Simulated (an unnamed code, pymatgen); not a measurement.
**NaBe6Ni: calculated diffraction lines**

```cif
data_sample
_cell_length_a 3.76943
_cell_length_b 5.45468
_cell_length_c 7.76185
_cell_angle_alpha 90.0000
_cell_angle_beta 90.0000
_cell_angle_gamma 90.0000
_space_group_name_H-M_alt 'Amm2'
_space_group_IT_number 38
loop_
_space_group_symop_operation_xyz
  'x,y,z'
  '-x,-y,z'
  '-x,y,z'
  'x,-y,z'
  'x,y+1/2,z+1/2'
  '-x,-y+1/2,z+1/2'
  '-x,y+1/2,z+1/2'
  'x,-y+1/2,z+1/2'
loop_
_atom_site_label
_atom_site_type_symbol
_atom_site_fract_x
_atom_site_fract_y
_atom_site_fract_z
_atom_site_occupancy
  Ni1 Ni 0.000000 0.500000 0.40066 1
  Na1 Na 0.500000 0.500000 0.07982 1
  Be1 Be 0.500000 0.500000 0.63405 1
  Be2 Be 0.500000 0.79101 0.84917 1
  Be3 Be 0.000000 0.500000 0.86546 1
  Be4 Be 0.000000 0.77478 0.14888 1
```

A made-up structure: cell and coordinates come from a PBE relaxation of a made-up starting structure.

Predict the lines for X-rays of λ = 0.4513 Å, 1° to 16° (lines of intensity 2 or more), with isotropic B of 0.64 Å² (Ni), 1.11 Å² (Na) and 0.93 Å² (Be).

```tsv
2θ (°)	d (Å)	I	hkl
5.796	4.4629	88.9	011
6.666	3.8809	25.2	002
6.864	3.7694	17.5	100
8.988	2.8797	100.0	111
9.492	2.7273	28.7	020
9.574	2.7039	45.6	102
11.079	2.3376	41.8	013
11.608	2.2314	17.3	022
11.723	2.2096	8.3	120
13.044	1.9866	10.7	113
13.356	1.9405	14.9	004
13.497	1.9202	84.8	122
13.753	1.8847	23.6	200
14.646	1.7703	5.4	031
14.935	1.7362	14.3	211
15.031	1.7253	16.1	104
15.297	1.6954	5.3	202
```

The strongest lines are 111 at 8.99°, 011 at 5.80° and 122 at 13.50°. Calculated with pymatgen: kinematic powder X-ray diffraction, neutral independent atoms without anomalous dispersion, Lorentz-polarisation factor of an unpolarised beam without monochromator.

Intensity goes as |F|² × multiplicity × Lorentz-polarisation factor, with F = Σ f exp(−B s²) × Σ exp 2πi(hx + ky + lz) over the elements, s = sin θ/λ (f in electrons):

| hkl | s (Å⁻¹) | Ni: f·T × phase sum | Na: f·T × phase sum | Be: f·T × phase sum | abs F | m | LP | I |
| --- | --- | --- | --- | --- | --- | --- | --- | --- |
| 111 | 0.174 | 22.68 × (1.62-1.17i) | 8.42 × (1.75+0.96i) | 2.19 × (-2.89+1.33i) | 47.8 | 8 | 322.8 | 100.0 |
| 031 | 0.282 | 18.29 × (1.62-1.17i) | 6.54 × (-1.75-0.96i) | 1.60 × (-2.69+3.81i) | 25.7 | 4 | 120.1 | 5.4 |
| 200 | 0.265 | 18.97 × (2.00) | 6.83 × (2.00) | 1.66 × (12.00) | 71.5 | 2 | 136.6 | 23.6 |

For 111, |F| is 54 % of what all atoms in phase would give; for 031 it is 37 %.

Predict the lines for neutrons of λ = 1.1545 Å, 0° to 45° (lines of intensity 1 or more), with isotropic B of 1 Å² (Ni), 1.64 Å² (Na) and 2.21 Å² (Be).

```csv
2θ (°),d (Å),I,hkl
14.864,4.4629,9.2,011
17.108,3.8809,3.2,002
17.618,3.7694,1.7,100
28.593,2.3376,3.1,013
29.985,2.2314,5.1,022
33.784,1.9866,5.2,113
34.613,1.9405,21.1,004
34.990,1.9202,100.0,122
35.670,1.8847,28.7,200
38.838,1.7362,2.4,211
39.095,1.7253,8.2,104
39.813,1.6954,1.0,202
42.230,1.6024,7.8,131
```

The strongest lines are 122 at 34.99°, 200 at 35.67° and 004 at 34.61°. These are simulated lines (pymatgen; kinematic powder neutron diffraction, constant wavelength, bound coherent scattering lengths of natural elements, Lorentz factor 1/(sin² θ cos θ), nuclear scattering alone).

Intensity goes as |F|² × multiplicity × Lorentz factor, with F = Σ b exp(−B s²) × Σ exp 2πi(hx + ky + lz) over the elements, s = sin θ/λ (b in fm):

| hkl | s (Å⁻¹) | Ni: b·T × phase sum | Na: b·T × phase sum | Be: b·T × phase sum | abs F | m | L | I |
| --- | --- | --- | --- | --- | --- | --- | --- | --- |
| 122 | 0.260 | 9.62 × (0.63-1.90i) | 3.25 × (-1.08-1.69i) | 6.71 × (0.00-10.91i) | 96.9 | 8 | 11.6 | 100.0 |
| 022 | 0.224 | 9.80 × (0.63-1.90i) | 3.34 × (1.08+1.69i) | 6.97 × (1.77-0.34i) | 26.9 | 4 | 15.5 | 5.1 |
| 131 | 0.312 | 9.34 × (1.62-1.17i) | 3.09 × (1.75+0.96i) | 6.28 × (-2.10-3.71i) | 32.1 | 8 | 8.3 | 7.8 |

For 122, |F| is 91 % of what all atoms in phase would give; for 022 it is 24 %.

Scattering powers: Ni Z = 28, b = 10.3 fm, Na Z = 11, b = 3.63 fm and Be Z = 4, b = 7.79 fm.

Measured cost of the runs behind these results (NaBe6Ni), all on 4 threads of Intel Xeon at 2.80GHz (Skylake/Cascade Lake), shared host:

| program | run | level | atoms | k-mesh | cutoff | wall time |
| --- | --- | --- | --- | --- | --- | --- |
| pymatgen | X-ray powder pattern | – | – | – | – | 1.4 s |
| pymatgen | neutron powder pattern | – | – | – | – | 1.4 s |
| unnamed code | cell relaxation | PBE, spin-polarised | 8 | 7×6×6 | 420 eV | 2.1 min |

[Logs are printed without paths, hosts, clocks, repeated set-up lines and the standing remarks that a program may print on its own settings, such as how far it seeks lower states.]

[A formula made up here can match a known compound.]
